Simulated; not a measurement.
# Minibands of MgBr2/SnSe2 superlattices, part 4 of 5

How do the layer thicknesses change the gap of MgBr2/SnSe2? The crystals are MgBr2 1T layers and SnSe2 1T layers, on a common net of side 3.835 Å (+0.1 % and -0.1 % against typed lattice constants near PBE's). Layer spacings come from each crystal relaxed along the normal on that net, and the joins take the mean spacing. The stacks are then relaxed. The first steps treat the bulk crystals alone.

PBE+D3(BJ) DFT, plane waves, PAW files (the session's first sound run).

So far, gap on path (eV): step 3 (band edges, strain 0.0013, crystal MgBr2 1T layers) 4.32; step 5 (band edges, strain -0.0013, crystal SnSe2 1T layers) 0.341; step 7 (band edges of the superlattice, atomic layers of each crystal 12×6) 0.700.

### Step 10. Band edges of the superlattice, atomic layers of each crystal 3×12

This step: PBE DFT, plane waves, PAW files.

Another period, with its own band edges.

File input.yaml:

```yaml
crystal:
  lattice:
    - [3.835, 0.0, 0.0]
    - [-1.9175, 3.3212074235, 0.0]
    - [0.0, 0.0, 30.3186039776]
  atoms:
    - { symbol: Br, position: [0.3333333333, 0.6666666667, 0.0001435734] }
    - { symbol: Mg, position: [0.0, 0.0, 0.0496608674] }
    - { symbol: Br, position: [0.6666666667, 0.3333333333, 0.0991781613] }
    - { symbol: Se, position: [0.3333333333, 0.6666666667, 0.2022160037] }
    - { symbol: Sn, position: [0.0, 0.0, 0.2546995941] }
    - { symbol: Se, position: [0.6666666667, 0.3333333333, 0.3072663262] }
    - { symbol: Se, position: [0.3333333333, 0.6666666667, 0.398537965] }
    - { symbol: Sn, position: [0.0, 0.0, 0.4510909456] }
    - { symbol: Se, position: [0.6666666667, 0.3333333333, 0.5036279292] }
    - { symbol: Se, position: [0.3333333333, 0.6666666667, 0.5956938056] }
    - { symbol: Sn, position: [0.0, 0.0, 0.6482307891] }
    - { symbol: Se, position: [0.6666666667, 0.3333333333, 0.7007837698] }
    - { symbol: Se, position: [0.3333333333, 0.6666666667, 0.7920554085] }
    - { symbol: Sn, position: [0.0, 0.0, 0.8446221407] }
    - { symbol: Se, position: [0.6666666667, 0.3333333333, 0.8971057311] }
kpoints:
  mp_grid: { grid: [8, 8, 2] }
  band_path: { path: [VBM, CBM], npoints: 24 }
scf:
  occupations: { method: fixed }
  max_iter: 120
hamiltonian:
  xc: pbe
output:
  eigenvalues: true
  write_potential: true
  write_density: true
  volumetric_format: npy
```

The run is started by

```console
$ dft run input.yaml --threads 4 --pin off --max-ram 10240MiB --backend cpu --events-out ev --progress --plain --runs-dir out
```

Numbers of over 12 decimals in the logs are rounded to 6 here.

Log:

```text
[...]
Crystal: 15 atoms, lattice volume = 386.163 Å³
Basis set: ecut = 420 eV, 7529 PW (Γ)
Bands: 125, of which v1, the nominal top of the filled ones, is band 104 counted from 1 (103 counted from 0)
Symmetry: 12 space group operations
[...]
k-points: 20 of 128
[...]
SCF iter   1: F=—  HF=-75347.922604 eV  |F-HF|=—  |Δ(HF+E_count)|=         —  Δρ=1.46e-3  dr2=2.80e-2  ethr=1.77e-3  ⟨swp⟩=4.7  Hψ=7797  notcnv=0  defer=365
[...]
SCF iter   9: F=-75347.915246 eV  HF=-75347.915245 eV  |F-HF|=4.58e-8  |Δ(HF+E_count)|=   2.24e-7  Δρ=2.84e-6  dr2=4.33e-8  ethr=4.81e-11  ⟨swp⟩=11.9  Hψ=12527  notcnv=0
SCF 1 converged in 9 iterations: F = -75347.915246 eV  dr2 = 4.33e-8
[...]
SCF converged after 9 iterations
Free energy (F): -75347.915246 eV
[...]
Internal energy: -75347.915246 eV  (E = F + TS)
E sigma→0 (E₀):  -75347.915246 eV
Fermi energy:    7.466157 eV
[...]
--- Band table (eV; the first three rows and the last of 20) ---
  k-point 0: bands = [... 100 lower, 7.2206, 7.2579, 7.2686, 7.2686, 8.4569, 9.0227, 9.4296, 9.8585, ... 17 higher]
  k-point 1: bands = [... 100 lower, 7.2208, 7.2208, 7.2685, 7.2685, 8.5322, 8.9248, 9.5018, 9.8242, ... 17 higher]
  k-point 2: bands = [... 100 lower, 7.1965, 7.3119, 7.3817, 7.4472, 9.3791, 9.4540, 9.6045, 9.7456, ... 17 higher]
  k-point 19: bands = [... 100 lower, 6.5989, 6.7394, 6.9806, 7.0851, 8.5388, 8.8397, 9.2286, 9.4943, ... 17 higher]
```

Run time: 1.9 min. Hardware: 4 threads of Intel Xeon Platinum 8259CL at 2.50GHz (Skylake/Cascade Lake), shared host; peak memory 1.7 GiB; 7.3 min of CPU time.

Numbers from this step:

```
free energy         : -75347.9152 eV
gap on the k-mesh   : 0.5743 eV
gap on path         : 0.5165 eV, by band count; negative where bands overlap
edge places on path : 0, 0.6244 1/A along the path
```

The electronic bands at the labelled points (eV, zero at the Fermi level (highest filled level under fixed occupations); # counts the bands kept):

```tsv
point	#27	#28	#29	#30	#31	#32	#33	#34
VBM	-0.46	-0.39	-0.21	0.04	2.12	2.13	2.14	2.15
halfway	-0.52	-0.35	-0.28	-0.23	1.08	1.35	1.62	1.79
CBM	-0.75	-0.65	-0.44	-0.30	0.56	0.73	0.86	1.15
```

The searched edges give 0.516 eV, under the 0.574 eV of the mesh, which misses an edge.

For the gap on path, step 7 gave 0.700 eV; this run, with 15 atoms and atomic layers of each crystal 3×12, gives 0.516 eV.

### Step 11. Minibands and complex bands along the stacking, atomic layers of each crystal 3×12

This step: PBE DFT, plane waves, PAW files; complex bands by layer matching along the plane's normal.

The whole cell is now the period, so open channels are minibands and Im kz is the decay through the stack.

input.yaml: that of step 10 with these lines changed.

```diff
@@ -23,3 +23,2 @@
   mp_grid: { grid: [8, 8, 2] }
-  band_path: { path: [VBM, CBM], npoints: 24 }
 scf:
@@ -31,4 +30,6 @@
   eigenvalues: true
-  write_potential: true
-  write_density: true
-  volumetric_format: npy
+  transmission:
+    leads: [[0, 0]]
+    kpoints: [[0.0, 0.0], [0.0, 0.4531]]
+    e_range: [-1.5, 2.02]
+    de: 0.05
```

Log:

```text
[...]
Crystal: 15 atoms, lattice volume = 386.163 Å³
Basis set: ecut = 420 eV, 7529 PW (Γ)
Bands: 125, of which v1, the nominal top of the filled ones, is band 104 counted from 1 (103 counted from 0)
Symmetry: 12 space group operations
[...]
k-points: 20 of 128
[...]
SCF iter   1: F=—  HF=-75347.922604 eV  |F-HF|=—  |Δ(HF+E_count)|=         —  Δρ=1.46e-3  dr2=2.80e-2  ethr=1.77e-3  ⟨swp⟩=4.7  Hψ=7797  notcnv=0  defer=365
[...]
SCF iter   9: F=-75347.915246 eV  HF=-75347.915245 eV  |F-HF|=4.58e-8  |Δ(HF+E_count)|=   2.24e-7  Δρ=2.84e-6  dr2=4.33e-8  ethr=4.81e-11  ⟨swp⟩=11.9  Hψ=12527  notcnv=0
SCF 1 converged in 9 iterations: F = -75347.915246 eV  dr2 = 4.33e-8
[...]
transmission: 41 of 82 steps passed
transmission: 82 of 82 steps passed
SCF converged after 9 iterations
Free energy (F): -75347.915246 eV
[...]
Internal energy: -75347.915246 eV  (E = F + TS)
E sigma→0 (E₀):  -75347.915246 eV
Fermi energy:    7.466157 eV
[...]
--- Band table (eV; the first three rows and the last of 20) ---
  k-point 0: bands = [... 100 lower, 7.2206, 7.2579, 7.2686, 7.2686, 8.4569, 9.0227, 9.4296, 9.8585, ... 17 higher]
  k-point 1: bands = [... 100 lower, 7.2208, 7.2208, 7.2685, 7.2685, 8.5322, 8.9248, 9.5018, 9.8242, ... 17 higher]
  k-point 2: bands = [... 100 lower, 7.1965, 7.3119, 7.3817, 7.4472, 9.3791, 9.4540, 9.6045, 9.7456, ... 17 higher]
  k-point 19: bands = [... 100 lower, 6.5989, 6.7394, 6.9806, 7.0851, 8.5388, 8.8397, 9.2286, 9.4943, ... 17 higher]
--- Transmission ---
  basis      : 109 plane waves across, 41 finite elements along
  points     : 2, as listed
[...]
channels       : 0.000000e0 a spin
[...]
slowest decay  : 0.1104 /Å at (0.0000, 0.0000)
```

It took 32 s on 4 threads; peak memory 1.7 GiB.

This step gave:

* decay constant at the filling level, zone centre: 0.1104 Å⁻¹
* decay constant at the filling level, slowest listed point: 0.1104 Å⁻¹

Lower lead, k parallel (0, 0); values up to 0.5944 1/Å, a degenerate pair printed once or twice; energies at which all values exceed this have no row. Table of Im kz of the slowest decaying states by energy, zero at the highest filled level on the SCF mesh:

```tsv
energy (eV)	decay 1 (Å⁻¹)	decay 2 (Å⁻¹)
-1.400	0.0123	-
-1.200	0.0459	-
-1.000	0.0297	0.548
-0.800	0.291	-
-0.600	0.0507	0.219
-0.400	0.0459	0.193
-0.200	0.0204	0.156
0.000	0.0859	0.434
0.200	0.106	0.518
0.400	0.112	0.569
0.600	0.108	-
0.800	0.0887	-
1.000	-	-
1.200	0.0588	-
1.400	0.0441	-
1.600	0.0405	-
1.800	0.0646	-
2.000	-	-
```

Lower lead, k parallel (0, 0.4531); values up to 0.5944 1/Å, a degenerate pair printed once or twice; energies at which all values exceed this have no row. Table of Im kz of the slowest decaying states by energy, zero at the highest filled level on the SCF mesh:

```tsv
energy (eV)	decay 1 (Å⁻¹)	decay 2 (Å⁻¹)	decay 3 (Å⁻¹)
-1.50	0.125	0.137	0.293
-1.40	0.0763	0.109	0.292
-1.25	0.119	0.123	0.282
-1.15	0.101	0.107	0.269
-1.00	0.0605	0.130	0.234
-0.90	0.0527	0.150	0.188
-0.80	0.0569	0.135	0.166
-0.65	0.108	0.181	-
-0.55	0.140	0.144	0.188
-0.40	0.132	0.168	0.195
-0.30	0.0700	0.179	0.197
-0.15	0.190	0.196	0.252
-0.05	0.194	0.195	0.290
0.00	0.191	0.196	0.305
0.05	0.188	0.197	0.318
0.20	0.175	0.198	0.350
0.30	0.160	0.196	0.367
0.45	0.122	0.190	0.388
0.55	0.0459	0.181	0.400
0.65	0.0664	0.167	0.410
0.80	0.0809	0.145	0.423
0.90	0.0954	0.145	0.430
1.05	0.137	0.163	0.439
1.15	0.0632	0.145	0.444
1.30	0.183	0.193	0.451
1.40	0.201	0.208	0.454
1.50	0.214	0.218	0.457
1.65	0.227	0.230	0.460
1.75	0.234	0.236	0.461
1.90	0.242	0.243	0.462
2.00	0.245	0.246	0.463
```

At the listed wavevectors the last open channel is at -0.25 eV and the next at +1.00 eV on the grid, wider than the gap, since narrow bands can fall between grid energies. At +0.30 eV, the grid energy nearest the filling level (the middle of the gap on the SCF mesh), the slowest state at the listed wavevectors decays with κ = 0.110 Å⁻¹, its amplitude falling by e over 9.1 Å.

### Step 12. Relaxation, stack MgBr2 3 / SnSe2 9, atomic layers of each crystal 3×9

This step: PBE+D3(BJ) DFT, plane waves, PAW files.

System of this step: MgBr2 (3) / SnSe2 (9). The cell holds 12 atoms: 2 Br, 1 Mg, 6 Se and 3 Sn. Cell: a = 3.835 Å, b = 3.835 Å, c = 24.304 Å, α = 90.0°, β = 90.0°, γ = 120.0°. Regions: 0: MgBr2, 3 atoms (2 Br and 1 Mg); 1: SnSe2, 9 atoms (6 Se and 3 Sn). The structure's axis is c.

The stack is relaxed at a fixed cell, since the spacings at the joins were only estimated. The total length stays as laid.

File input.yaml:

```yaml
crystal:
  lattice:
    - [3.835, 0.0, 0.0]
    - [-1.9175, 3.3212074235, 0.0]
    - [0.0, 0.0, 24.3041690912]
  atoms:
    - { symbol: Br, position: [0.3333333333, 0.6666666667, 0.0] }
    - { symbol: Mg, position: [0.0, 0.0, 0.0619502015] }
    - { symbol: Br, position: [0.6666666667, 0.3333333333, 0.1239004029] }
    - { symbol: Se, position: [0.3333333333, 0.6666666667, 0.2488275298] }
    - { symbol: Sn, position: [0.0, 0.0, 0.31448505] }
    - { symbol: Se, position: [0.6666666667, 0.3333333333, 0.3801425701] }
    - { symbol: Se, position: [0.3333333333, 0.6666666667, 0.4962926813] }
    - { symbol: Sn, position: [0.0, 0.0, 0.5619502015] }
    - { symbol: Se, position: [0.6666666667, 0.3333333333, 0.6276077216] }
    - { symbol: Se, position: [0.3333333333, 0.6666666667, 0.7437578328] }
    - { symbol: Sn, position: [0.0, 0.0, 0.809415353] }
    - { symbol: Se, position: [0.6666666667, 0.3333333333, 0.8750728731] }
kpoints:
  mp_grid: { grid: [8, 8, 2] }
scf:
  occupations: { method: fixed }
  max_iter: 120
hamiltonian:
  xc: pbe
  dispersion: d3bj
output:
  eigenvalues: false
  forces: true
relax:
  f_tol: 0.02
  max_steps: 40
```

Log:

```text
[...]
Crystal: 12 atoms, lattice volume = 309.558 Å³
Basis set: ecut = 420 eV, 6021 PW (Γ), exchange–correlation on 54×54×360 points (8 copies of the dense FFT grid, shifted against one another)
Bands: 98, of which v1, the nominal top of the filled ones, is band 81 counted from 1 (80 counted from 0)
Symmetry: 12 space group operations
[...]
k-points: 20 of 128
[...]
- { symbol: Sn, position: [2.0491770145060045e-18, 0, 0.317397] }
    - { symbol: Se, position: [0.666667, 0.333333, 0.383004] }
    - { symbol: Se, position: [0.333333, 0.666667, 0.496421] }
    - { symbol: Sn, position: [0, 0, 0.561950] }
    - { symbol: Se, position: [0.666667, 0.333333, 0.627479] }
    - { symbol: Se, position: [0.333333, 0.666667, 0.740896] }
    - { symbol: Sn, position: [-2.049177014506005e-18, 0, 0.806503] }
    - { symbol: Se, position: [0.666667, 0.333333, 0.871951] }
[...]
[key lines of the parts left out:]
SCF converged after 9 iterations
Free energy (F): -58388.638632 eV
Fermi energy:    7.232208 eV
```

Wall time 21 s (4 threads); peak memory 1.3 GiB.

Relaxation path:

```tsv
step	energy less that of the first step (eV)	largest force component (eV/Å)
1	0.0000	0.0803
2	0.0121	0.1732
3	-0.0044	0.0063
```

Relaxation step 2 was tried and not accepted.

Forces are held to the 12 operations that the run works with; a distortion that breaks them can't arise in this run.

The atoms that moved most (Å):

```tsv
atom	dx	dy	dz	length
Se4	0.000	0.000	0.076	0.076
Se12	0.000	0.000	-0.076	0.076
Sn11	0.000	0.000	-0.071	0.071
Sn5	0.000	0.000	0.071	0.071
Se6	0.000	0.000	0.070	0.070
Se10	0.000	0.000	-0.070	0.070
Br1	0.000	0.000	0.006	0.006
Br3	0.000	0.000	-0.006	0.006
```

The largest force component on a free atom ends at 0.0063 eV/Å.

### Step 13. Band edges of the superlattice, atomic layers of each crystal 3×9

This step: PBE DFT, plane waves, PAW files.

Another period, with its own band edges.

File input.yaml:

```yaml
crystal:
  lattice:
    - [3.835, 0.0, 0.0]
    - [-1.9175, 3.3212074235, 0.0]
    - [0.0, 0.0, 24.3041690912]
  atoms:
    - { symbol: Br, position: [0.3333333333, 0.6666666667, 0.0002306059] }
    - { symbol: Mg, position: [0.0, 0.0, 0.0619502015] }
    - { symbol: Br, position: [0.6666666667, 0.3333333333, 0.123669797] }
    - { symbol: Se, position: [0.3333333333, 0.6666666667, 0.2519497491] }
    - { symbol: Sn, position: [0.0, 0.0, 0.3173974688] }
    - { symbol: Se, position: [0.6666666667, 0.3333333333, 0.3830040026] }
    - { symbol: Se, position: [0.3333333333, 0.6666666667, 0.4964210678] }
    - { symbol: Sn, position: [0.0, 0.0, 0.5619502015] }
    - { symbol: Se, position: [0.6666666667, 0.3333333333, 0.6274793352] }
    - { symbol: Se, position: [0.3333333333, 0.6666666667, 0.7408964004] }
    - { symbol: Sn, position: [0.0, 0.0, 0.8065029341] }
    - { symbol: Se, position: [0.6666666667, 0.3333333333, 0.8719506538] }
kpoints:
  mp_grid: { grid: [8, 8, 2] }
  band_path: { path: [VBM, CBM], npoints: 24 }
scf:
  occupations: { method: fixed }
  max_iter: 120
hamiltonian:
  xc: pbe
output:
  eigenvalues: true
  write_potential: true
  write_density: true
  volumetric_format: npy
```

Log:

```text
[...]
Crystal: 12 atoms, lattice volume = 309.558 Å³
Basis set: ecut = 420 eV, 6021 PW (Γ)
Bands: 98, of which v1, the nominal top of the filled ones, is band 81 counted from 1 (80 counted from 0)
Symmetry: 12 space group operations
[...]
k-points: 20 of 128
[...]
--- Band table (eV; the first three rows and the last of 20) ---
  k-point 0: bands = [... 77 lower, 6.9761, 6.9805, 7.0533, 7.0533, 8.3064, 9.0474, 9.5189, 10.1697, ... 13 higher]
  k-point 1: bands = [... 77 lower, 6.9758, 6.9758, 7.0535, 7.0535, 8.4135, 8.9328, 9.5785, 10.1414, ... 13 higher]
  k-point 2: bands = [... 77 lower, 6.8954, 7.0528, 7.1633, 7.1723, 9.1824, 9.3057, 9.5143, 10.7977, ... 13 higher]
  k-point 19: bands = [... 77 lower, 6.1620, 6.3287, 6.6993, 6.8251, 8.3870, 8.8197, 9.2486, 11.6696, ... 13 higher]
[key lines of the parts left out:]
SCF converged after 8 iterations
Free energy (F): -58384.588452 eV
Fermi energy:    7.232141 eV
```

Elapsed: 71 s, on 4 threads; peak memory 1.2 GiB; 4.6 min of CPU time.

The searched edges give 0.602 eV, under the 0.636 eV of the mesh, which misses an edge.

Between step 7 and this run (12 atoms and atomic layers of each crystal 3×9) the value for the gap on path moves from 0.700 eV to 0.602 eV.

(Continued in part 5 of 5.)

[Logs are printed without paths, hosts, clocks, repeated set-up lines and the standing remarks that a program may print on its own settings, such as how far it seeks lower states.]

[Hosts, paths, dates, database ids (printed as entryN), source tags and the programs' standing remarks are cut or masked in the printed files.]
